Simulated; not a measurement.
# How fast states decay through HfTiS6

A new crystal, HfTiS6: structure, gap and complex bands. It is built by putting Ti for Zr in the HfZrS6 structure of space group Pm, with the volume rescaled by atomic radii. The parent structure comes from the Materials Project.

Calculated with an electronic-structure code; PBE DFT, plane waves, PAW files, in the first sound run; inputs show where later runs differ.

The structure was built from a prototype and need not be the compound's stable phase.

**1. Set-up**

Symmetry: Pm, No. 6, monoclinic system. The conventional cell has a = 5.101 Å, b = 3.587 Å, c = 9.107 Å, α = 90.00°, β = 96.82°, γ = 90.00°. Ti has 8 S at 2.58 to 2.71 Å nearest. Nearest to Hf lie 8 S at 2.55 to 2.70 Å. Nearest to S lie 1 S at 2.04 Å and 2 Ti at 2.59 Å. Nearest to S lie 1 S at 2.05 Å and 2 Hf at 2.57 Å. S has 1 S at 2.04 Å and 2 Ti at 2.58 Å nearest. Nearest to S lie 1 S at 2.05 Å and 2 Hf at 2.57 Å. It derives from HfZrS6. Ti for Zr in the HfZrS6 structure of space group Pm. Farther neighbours and most contacts between anions are not listed.

**2. Relaxing the new crystal**

The substituted atoms don't fit the parent's cell, so cell and atoms relax together. A small smearing keeps the run stable in case the gap closes on the way.

File input.yaml:

```yaml
crystal:
  lattice:
    - [5.1010095015, 0.0, 0.0]
    - [0.0, 3.5871048878, 0.0]
    - [-1.0816777715, 0.0, 9.042212596]
  atoms:
    - { symbol: Ti, position: [0.28176155, 0.0, 0.65047455] }
    - { symbol: Hf, position: [0.71823325, 0.5, 0.34894728] }
    - { symbol: S, position: [0.5178316, 0.5, 0.82294371] }
    - { symbol: S, position: [0.48179701, 0.0, 0.17972131] }
    - { symbol: S, position: [0.11828487, 0.5, 0.82253058] }
    - { symbol: S, position: [0.88286748, 0.0, 0.17969802] }
    - { symbol: S, position: [0.23865652, 0.5, 0.44557123] }
    - { symbol: S, position: [0.76056873, 0.0, 0.55011233] }
kpoints:
  mp_grid: { grid: [4, 6, 4] }
scf:
  occupations: { method: gaussian, width: 0.03 }
hamiltonian:
  xc: pbe
output:
  forces: true
  stress: true
relax:
  f_tol: 0.02
  max_steps: 60
  cell: {}
```

On the command line:

```
$ dft run input.yaml --threads 2 --pin off --max-ram 4096MiB --backend cpu --events-out ev --progress --plain --runs-dir out
```

Numbers of over 12 decimals in the logs are rounded to 6 here.

What it wrote:

```text
Engine: dft, aarch64-unknown-linux-gnu
Pseudopotentials: kind: paw
Pseudopotential: Ti, paw, valence charge 12, recommended cutoff 420 eV (normal), Ti.paw
Pseudopotential: Hf, paw, valence charge 26, recommended cutoff 420 eV (normal), Hf.paw
Pseudopotential: S, paw, valence charge 6, recommended cutoff 420 eV (normal), S.paw
Functional definition: PBE
  parameter kappa = 0.804
  parameter beta = 0.066725
  exchange = pbe_x(kappa = kappa, mu = beta*pi^2/3)
  correlation = pbe_c(beta = beta)
Crystal: 8 atoms, lattice volume = 165.453 Å³
Basis set: ecut = 420 eV, 3233 PW (Γ), exchange–correlation on 72×48×128 points (8 copies of the dense FFT grid, shifted against one another)
Bands: 45, of which v1, the nominal top of the filled ones, is band 37 counted from 1 (36 counted from 0)
Symmetry: 2 space group operations
Space group: Pm (ITA 6), of the structure as read, at distance tolerance 5.5e-5 Å
k-points: 40 of 96 (time reversal used)
Non-local potential: Ti, projectors of the file, l = 0: 3, l = 1: 2, l = 2: 3, l = 3: 1
Non-local potential: Hf, projectors of the file, l = 0: 3, l = 1: 2, l = 2: 2, l = 3: 3
Non-local potential: S, projectors of the file, l = 0: 2, l = 1: 2, l = 2: 2
PAW form: soft (Blöchl's): semilocal exchange-correlation on the pseudo side does not see the compensation charge
PAW one-centre angular grid: Ti, 590 points (default); XC on 64 Gauss nodes
PAW one-centre angular grid: Hf, 590 points (default); XC on 64 Gauss nodes
PAW one-centre angular grid: S, 110 points (default); XC on 64 Gauss nodes
Initial density: superposition of atomic densities (neutral atoms: chi_scale 0, normalization atom), corrected by the library's trained network
Initial wavefunctions: pseudopotential atomic-orbital guess
Functional: x = pbe(κ = 0.804, μ = 0.219515), c = pbe(β = 0.066725)
SCF iter   1: F=—  HF=-23641.819322 eV  |F-HF|=—  |Δ(HF+E_count)|=         —  Δρ=5.17e-3  dr2=1.31e-1  ethr=1.77e-3  ⟨swp⟩=6.1  Hψ=7289  notcnv=0  defer=2
preconditioner: auto → Resta (q_TF=auto, 2.386 Å⁻¹)  ε∞=6.3  [insulator: Δε(μ)=0.697 eV  Ē_g=9.510 eV  σ=0.030 eV  W_gap=1.00  n_scr=40 (ndim 8)  ℏωp=22.0 eV  f_vac=0.045  D(μ)=0.00/eV (n_scr^D=0)  ε∞_Penn≈6.3]
SCF iter   2: F=—  HF=-23641.802699 eV  |F-HF|=—  |Δ(HF+E_count)|=   1.66e-2  Δρ=2.80e-3  dr2=2.36e-2  ethr=1.77e-4  ⟨swp⟩=2.1  Hψ=2364  notcnv=0  defer=100
SCF iter   3: F=—  HF=-23641.804535 eV  |F-HF|=—  |Δ(HF+E_count)|=   1.84e-3  Δρ=3.18e-3  dr2=3.23e-2  ethr=3.19e-5  ⟨swp⟩=2.5  Hψ=2501  notcnv=0  defer=100
SCF iter   4: F=—  HF=-23641.801718 eV  |F-HF|=—  |Δ(HF+E_count)|=   2.82e-3  Δρ=1.06e-3  dr2=2.70e-3  ethr=3.19e-5  ⟨swp⟩=2.0  Hψ=2116  notcnv=0  defer=100
SCF iter   5: F=—  HF=-23641.801646 eV  |F-HF|=—  |Δ(HF+E_count)|=   7.22e-5  Δρ=2.79e-4  dr2=1.88e-4  ethr=3.65e-6  ⟨swp⟩=2.4  Hψ=2656  notcnv=0  defer=100
SCF iter   6: F=—  HF=-23641.801663 eV  |F-HF|=—  |Δ(HF+E_count)|=   1.67e-5  Δρ=1.17e-4  dr2=3.00e-5  ethr=2.54e-7  ⟨swp⟩=2.0  Hψ=2962  notcnv=0  defer=100
SCF iter   7: F=—  HF=-23641.801617 eV  |F-HF|=—  |Δ(HF+E_count)|=   4.55e-5  Δρ=4.93e-5  dr2=4.81e-6  ethr=4.06e-8  ⟨swp⟩=2.0  Hψ=3014  notcnv=0  defer=100
SCF iter   8: F=—  HF=-23641.801622 eV  |F-HF|=—  |Δ(HF+E_count)|=   4.44e-6  Δρ=1.66e-5  dr2=9.52e-7  ethr=6.51e-9  ⟨swp⟩=2.0  Hψ=2398  notcnv=0  defer=100
SCF iter   9: F=-23641.801622 eV  HF=-23641.801622 eV  |F-HF|=5.54e-8  |Δ(HF+E_count)|=   4.73e-7  Δρ=5.34e-6  dr2=7.35e-8  ethr=1.35e-10  ⟨swp⟩=3.0  Hψ=7005  notcnv=0
SCF 1 converged in 9 iterations: F = -23641.801622 eV  dr2 = 7.35e-8
  greatest PAW one-centre occupation: 0.999 electrons in one spin orbital (limit 2), on the Ti atom at site 0 (counted from 0), in its partial waves of l = 0
relax step   1: F+E_penalty+E_count = -23641.80162224 eV  Δ(F+E_penalty+E_count) = +0.000e0 eV  max|allowed force component| = 9.515e-1 eV/Å  Δτ_max = 0.0000 Å  P = -0.487 GPa  Ω = 165.453 Å³  (9 SCF iters, dr2 threshold 1.00e-7 eV, accepted)
Crystal: 8 atoms, lattice volume = 165.866 Å³
Basis set: ecut = 420 eV, 3239 PW (Γ), exchange–correlation on 72×48×128 points (8 copies of the dense FFT grid, shifted against one another)
Initial density: handed on by an earlier stage of this run
Initial wavefunctions: those handed on with the density
iter 1 solved again at ethr=4.73e-4 eV; its pass at ethr=3.10e-3 eV (dr2=3.50e-1 eV) is discarded
SCF iter   1: F=—  HF=-23641.927687 eV  |F-HF|=—  |Δ(HF+E_count)|=         —  Δρ=1.34e-2  dr2=3.54e-1  ethr=4.73e-4  ⟨swp⟩=1.5  Hψ=9042  notcnv=0
preconditioner: auto → Resta (q_TF=auto, 2.385 Å⁻¹)  ε∞=6.3  [insulator: Δε(μ)=0.563 eV  Ē_g=9.551 eV  σ=0.030 eV  W_gap=1.00  n_scr=40 (ndim 8)  ℏωp=22.0 eV  f_vac=0.085  D(μ)=0.00/eV (n_scr^D=0)  ε∞_Penn≈6.3]
SCF iter   2: F=—  HF=-23641.888769 eV  |F-HF|=—  |Δ(HF+E_count)|=   3.89e-2  Δρ=8.90e-3  dr2=1.61e-1  ethr=4.73e-4  ⟨swp⟩=3.7  Hψ=3246  notcnv=0
SCF iter   3: F=—  HF=-23641.872095 eV  |F-HF|=—  |Δ(HF+E_count)|=   1.67e-2  Δρ=4.95e-3  dr2=4.91e-2  ethr=2.18e-4  ⟨swp⟩=3.1  Hψ=3307  notcnv=0
SCF iter   4: F=—  HF=-23641.867406 eV  |F-HF|=—  |Δ(HF+E_count)|=   4.69e-3  Δρ=2.25e-3  dr2=1.00e-2  ethr=6.63e-5  ⟨swp⟩=2.2  Hψ=2158  notcnv=0  defer=11
SCF iter   5: F=—  HF=-23641.866598 eV  |F-HF|=—  |Δ(HF+E_count)|=   8.08e-4  Δρ=5.67e-4  dr2=7.69e-4  ethr=1.35e-5  ⟨swp⟩=2.9  Hψ=3147  notcnv=0  defer=16
SCF iter   6: F=—  HF=-23641.866684 eV  |F-HF|=—  |Δ(HF+E_count)|=   8.56e-5  Δρ=1.64e-4  dr2=8.76e-5  ethr=1.04e-6  ⟨swp⟩=2.0  Hψ=2812  notcnv=0  defer=16
SCF iter   7: F=—  HF=-23641.866714 eV  |F-HF|=—  |Δ(HF+E_count)|=   3.04e-5  Δρ=6.04e-5  dr2=1.16e-5  ethr=1.18e-7  ⟨swp⟩=2.0  Hψ=2825  notcnv=0  defer=16
SCF iter   8: F=—  HF=-23641.866722 eV  |F-HF|=—  |Δ(HF+E_count)|=   8.13e-6  Δρ=2.13e-5  dr2=9.97e-7  ethr=1.56e-8  ⟨swp⟩=2.0  Hψ=2884  notcnv=0  defer=16
SCF iter   9: F=-23641.866724 eV  HF=-23641.866724 eV  |F-HF|=7.94e-8  |Δ(HF+E_count)|=   1.42e-6  Δρ=5.93e-6  dr2=1.42e-7  ethr=1.08e-9  ⟨swp⟩=4.0  Hψ=6401  notcnv=0
SCF 2 converged in 9 iterations: F = -23641.866724 eV  dr2 = 1.42e-7
relax step   2: F+E_penalty+E_count = -23641.86672364 eV  Δ(F+E_penalty+E_count) = -6.510e-2 eV  max|allowed force component| = 1.005e0 eV/Å  Δτ_max = 0.1939 Å  P = +0.599 GPa  Ω = 165.866 Å³  energy of the carried Pulay correction = -3.468e-5 eV  (9 SCF iters, dr2 threshold 8.00e-7 eV, accepted)
Crystal: 8 atoms, lattice volume = 166.937 Å³
Basis set: ecut = 420 eV, 3249 PW (Γ), exchange–correlation on 72×48×128 points (8 copies of the dense FFT grid, shifted against one another)
[...]
SCF iter   3: F=—  HF=-23641.983464 eV  |F-HF|=—  |Δ(HF+E_count)|=   4.61e-3  Δρ=2.46e-3  dr2=1.33e-2  ethr=6.47e-5  ⟨swp⟩=3.1  Hψ=3126  notcnv=0
SCF iter   4: F=—  HF=-23641.982238 eV  |F-HF|=—  |Δ(HF+E_count)|=   1.23e-3  Δρ=1.09e-3  dr2=2.37e-3  ethr=1.80e-5  ⟨swp⟩=2.0  Hψ=2064  notcnv=0
SCF iter   5: F=—  HF=-23641.982050 eV  |F-HF|=—  |Δ(HF+E_count)|=   1.88e-4  Δρ=2.56e-4  dr2=1.45e-4  ethr=3.20e-6  ⟨swp⟩=2.5  Hψ=3069  notcnv=0
SCF iter   6: F=—  HF=-23641.982210 eV  |F-HF|=—  |Δ(HF+E_count)|=   1.60e-4  Δρ=8.47e-5  dr2=1.82e-5  ethr=1.96e-7  ⟨swp⟩=2.3  Hψ=3210  notcnv=0
SCF iter   7: F=—  HF=-23641.982217 eV  |F-HF|=—  |Δ(HF+E_count)|=   7.40e-6  Δρ=3.10e-5  dr2=2.62e-6  ethr=2.47e-8  ⟨swp⟩=2.0  Hψ=2789  notcnv=0
SCF iter   8: F=-23641.982220 eV  HF=-23641.982219 eV  |F-HF|=1.90e-7  |Δ(HF+E_count)|=   2.09e-6  Δρ=8.05e-6  dr2=1.73e-7  ethr=1.08e-9  ⟨swp⟩=4.5  Hψ=6484  notcnv=0
SCF 3 converged in 8 iterations: F = -23641.982220 eV  dr2 = 1.73e-7
relax step   3: F+E_penalty+E_count = -23641.98221959 eV  Δ(F+E_penalty+E_count) = -1.155e-1 eV  max|allowed force component| = 1.285e-1 eV/Å  Δτ_max = 0.1044 Å  P = -0.117 GPa  Ω = 166.937 Å³  energy of the carried Pulay correction = -1.243e-4 eV  (8 SCF iters, dr2 threshold 8.00e-7 eV, accepted)
[...]
relax step   4: F+E_penalty+E_count = -23641.98515997 eV  Δ(F+E_penalty+E_count) = -2.940e-3 eV  max|allowed force component| = 1.758e-1 eV/Å  Δτ_max = 0.0770 Å  P = +0.150 GPa  Ω = 170.053 Å³  energy of the carried Pulay correction = -3.819e-4 eV  (8 SCF iters, dr2 threshold 8.00e-7 eV, accepted)
[...]
relax step   5: F+E_penalty+E_count = -23641.99183119 eV  Δ(F+E_penalty+E_count) = -6.671e-3 eV  max|allowed force component| = 2.233e-2 eV/Å  Δτ_max = 0.0204 Å  P = +0.065 GPa  Ω = 170.274 Å³  energy of the carried Pulay correction = -4.000e-4 eV  (7 SCF iters, dr2 threshold 8.00e-7 eV, accepted)
[...]
relax step   6: F+E_penalty+E_count = -23641.99353431 eV  Δ(F+E_penalty+E_count) = -1.703e-3 eV  max|allowed force component| = 1.090e-2 eV/Å  Δτ_max = 0.0281 Å  P = +0.016 GPa  Ω = 171.853 Å³  energy of the carried Pulay correction = -5.284e-4 eV  (8 SCF iters, dr2 threshold 1.69e-7 eV, accepted)
[...]
relax step   7: F+E_penalty+E_count = -23641.99403326 eV  Δ(F+E_penalty+E_count) = -4.989e-4 eV  max|allowed force component| = 1.348e-2 eV/Å  Δτ_max = 0.0283 Å  P = +0.007 GPa  Ω = 173.432 Å³  energy of the carried Pulay correction = -6.557e-4 eV  (12 SCF iters, accepted)
[...]
relax step   8: F+E_penalty+E_count = -23641.99405616 eV  Δ(F+E_penalty+E_count) = -2.290e-5 eV  max|allowed force component| = 9.272e-3 eV/Å  Δτ_max = 0.0113 Å  P = -0.000 GPa  Ω = 174.078 Å³  energy of the carried Pulay correction = -7.075e-4 eV  (11 SCF iters, accepted)
Basis set: ecut = 420 eV, 3401 PW (Γ), exchange–correlation on 72×48×144 points (8 copies of the dense FFT grid, shifted against one another)
Initial wavefunctions: pseudopotential atomic-orbital guess (no wavefunctions were taken with the density)
iter 1 solved again at ethr=1.54e-7 eV; its pass at ethr=3.10e-3 eV (dr2=1.14e-4 eV) is discarded
SCF iter   1: F=—  HF=-23641.994804 eV  |F-HF|=—  |Δ(HF+E_count)|=         —  Δρ=1.15e-4  dr2=1.08e-6  ethr=1.54e-7  ⟨swp⟩=3.1  Hψ=12173  notcnv=0
preconditioner: auto → Resta (q_TF=auto, 2.366 Å⁻¹)  ε∞=6.1  [insulator: Δε(μ)=0.566 eV  Ē_g=9.535 eV  σ=0.030 eV  W_gap=1.00  n_scr=40 (ndim 8)  ℏωp=21.4 eV  f_vac=0.124  D(μ)=0.00/eV (n_scr^D=0)  ε∞_Penn≈6.1]
SCF iter   2: F=—  HF=-23641.995276 eV  |F-HF|=—  |Δ(HF+E_count)|=   4.72e-4  Δρ=5.96e-5  dr2=7.04e-7  ethr=1.46e-9  ⟨swp⟩=2.0  Hψ=3280  notcnv=0
SCF iter   3: F=—  HF=-23641.995354 eV  |F-HF|=—  |Δ(HF+E_count)|=   7.81e-5  Δρ=2.98e-5  dr2=2.50e-7  ethr=9.52e-10  ⟨swp⟩=2.0  Hψ=2838  notcnv=0
SCF iter   4: F=—  HF=-23641.995377 eV  |F-HF|=—  |Δ(HF+E_count)|=   2.28e-5  Δρ=1.07e-5  dr2=1.71e-7  ethr=3.38e-10  ⟨swp⟩=2.0  Hψ=3240  notcnv=0
SCF iter   5: F=—  HF=-23641.995378 eV  |F-HF|=—  |Δ(HF+E_count)|=   1.55e-6  Δρ=1.83e-6  dr2=1.39e-9  ethr=2.31e-10  ⟨swp⟩=1.9  Hψ=2646  notcnv=0
SCF iter   6: F=—  HF=-23641.995379 eV  |F-HF|=—  |Δ(HF+E_count)|=   4.07e-8  Δρ=4.12e-7  dr2=1.47e-10  ethr=1.88e-12  ⟨swp⟩=2.0  Hψ=3117  notcnv=0
SCF iter   7: F=-23641.995379 eV  HF=-23641.995379 eV  |F-HF|=2.91e-11  |Δ(HF+E_count)|=  2.36e-10  Δρ=7.77e-8  dr2=8.68e-12  ethr=1.00e-12  ⟨swp⟩=4.2  Hψ=6110  notcnv=0
SCF 9 converged in 7 iterations: F = -23641.995379 eV  dr2 = 8.68e-12
relax step   9: F+E_penalty+E_count = -23641.99537851 eV  Δ(F+E_penalty+E_count) = -1.322e-3 eV  max|allowed force component| = 9.509e-3 eV/Å  Δτ_max = 0.0000 Å  P = +0.011 GPa  Ω = 174.078 Å³  stress off target by 3.11e-2 GPa  SCF on the basis re-selected at this cell (its energy is not comparable with the rows above)  (7 SCF iters)
basis re-selected at this cell: Δ(F+E_penalty+E_count) = -1.322e-3 eV, ΔP = +0.011 GPa vs the last step (what re-selecting the basis moved, of the pressure what is left beyond the Pulay correction that the steps carried, after the strain that the cell walked since its last selection, with what the two solves' SCF thresholds leave and, on support functions, any second-order correction that the steps lacked; it is no measure of the basis error at this ecutwfc). The dense FFT grid was sized anew with the basis: this SCF ran on 36×24×72 points, the steps before it on 36×24×64, so part of this shift can come from that change (see relax.cell in the input reference). [rest of the remark cut]
SCF converged after 7 iterations
Free energy (F): -23641.995379 eV
Harris-Foulkes:  -23641.995379 eV  (|F-HF|=2.91e-11)
Internal energy: -23641.995379 eV  (E = F + TS)
E sigma→0 (E₀):  -23641.995379 eV
Fermi energy:    7.380917 eV
--- Per-component energies (eV) ---
  E_band       = -501.747401
  E_kinetic    = 1333.346307
  E_local      = -12791.920726  (includes V_loc(G=0)·N_el)
  E_nonlocal   = -1065.759492
  E_hartree    = 5854.149238
  E_xc         = -980.292625
  E_vxc        = -912.990092  (∫ρ·V_xc dr)
  E_paw        = -11574.575761  (= ΣΔE_a)
  E_vpaw       = 1227.277897  (= ΣTr[D̂ρ^β])
  E_aug_tail   = 0.000128  (compensation charges beyond the density's cutoff)
  E_ewald      = -4416.942447
  E_smearing   = -0.000000  (= −TS)
  E_closure    = -0.000000  (closes the sum)
  Σ components = -23641.995379   (vs F -23641.995379, Δ=0.00e0)
--- Forces (eV/Å), atoms counted from 1 ---
  atom   1  Ti    -0.00176435    -0.00000000     0.00310004
  atom   2  Hf     0.00211170     0.00000000    -0.00165943
  atom   3  S      0.00081310     0.00000000    -0.00020786
  atom   4  S      0.00929074    -0.00000000     0.00042511
  atom   5  S     -0.00136745    -0.00000000    -0.00173189
  atom   6  S     -0.00950988     0.00000000     0.00112124
  atom   7  S      0.00089320    -0.00000000    -0.00194256
  atom   8  S     -0.00047431     0.00000000     0.00089477
  max |Σ_I F_I| component: 7.25e-6 eV/Å
--- Stress (GPa, compression-positive) ---
       -0.011648      -0.000000       0.001932
       -0.000000       0.013259       0.000000
        0.001932       0.000000       0.030984
  P = ⅓ Tr σ = 0.0109 GPa (0.109 kbar)
--- Relaxed structure (8 steps of the walk, 8 accepted, 1 SCFs on fresh bases) ---
  F+E_penalty+E_count = -23641.99537851 eV   max|allowed force component| = 9.509e-3 eV/Å   (the final SCF, on the basis selected at the relaxed cell)
  cell:  # Å, volume = 174.0784 Å³
    - [5.107952, 0, 0.014888]
    - [0, 3.526523, 0]
    - [-1.056758, 0, 9.660794]
  atoms:
    - { symbol: Ti, position: [0.278734, 0, 0.642402] }
    - { symbol: Hf, position: [0.721908, 0.500000, 0.361129] }
    - { symbol: S, position: [0.509680, 0.500000, 0.795364] }
    - { symbol: S, position: [0.483868, 0, 0.196445] }
    - { symbol: S, position: [0.108755, 0.500000, 0.794869] }
    - { symbol: S, position: [0.894668, 0, 0.197056] }
    - { symbol: S, position: [0.241645, 0.500000, 0.458840] }
    - { symbol: S, position: [0.760744, 0, 0.553894] }
```

Elapsed: 1.9 min, on 2 threads of Arm Neoverse V2, shared host; peak memory 0.56 GiB.

Step by step:

```
step  energy less that of the first step (eV)  largest force component (eV/Å)  pressure (GPa)  volume (Å³)
   1                                   0.0000                          0.9515           -0.49       165.45
   2                                  -0.0651                          1.0052            0.60       165.87
   3                                  -0.1806                          0.1285           -0.12       166.94
   4                                  -0.1835                          0.1758            0.15       170.05
   5                                  -0.1902                          0.0223            0.07       170.27
   6                                  -0.1919                          0.0109            0.02       171.85
   7                                  -0.1924                          0.0135            0.01       173.43
   8                                  -0.1924                          0.0093            0.00       174.08
  9*                                  -0.1938                          0.0095            0.01       174.08
```

Relaxation steps marked * repeat the geometry before them on a plane-wave basis chosen anew for their cell, so energy and pressure can jump there.

Forces are held to the 2 operations that the run works with; a distortion that breaks them can't arise in this run.

```
     cell as run  before  after  change
           a (Å)   5.101  5.108  +0.1 %
           b (Å)   3.587  3.527  -1.7 %
           c (Å)   9.107  9.718  +6.7 %
           β (°)   96.82  96.08  -0.8 %
volume (Å³/atom)   20.68  21.76  +5.2 %
```

The atoms that moved most (Å, as changes of fractional coordinates times the final cell):

```
atom      dx     dy      dz  length
  S5  -0.019  0.000  -0.267   0.268
  S3  -0.012  0.000  -0.267   0.267
  S6   0.042  0.000   0.168   0.173
  S4  -0.007  0.000   0.162   0.162
  S7   0.001  0.000   0.128   0.128
 Hf2   0.006  0.000   0.118   0.118
 Ti1  -0.007  0.000  -0.078   0.078
  S8  -0.003  0.000   0.037   0.037
```

This step gave:

| Property | Result |
| --- | --- |
| free energy | -23641.9954 eV |
| Fermi energy | 7.381 eV |
| pressure | 0.01086 GPa |

The largest force component on a free atom ends at 0.0095 eV/Å.

(Continued in part 2 of 3.)

[Logs are printed without paths, hosts, clocks, repeated set-up lines and the standing remarks that a program may print on its own settings, such as how far it seeks lower states.]

[Hosts, paths, dates, database ids (printed as entryN), source tags and the programs' standing remarks are cut or masked in the printed files.]

[New means built here by substitution; the compound itself may be known and measured.]
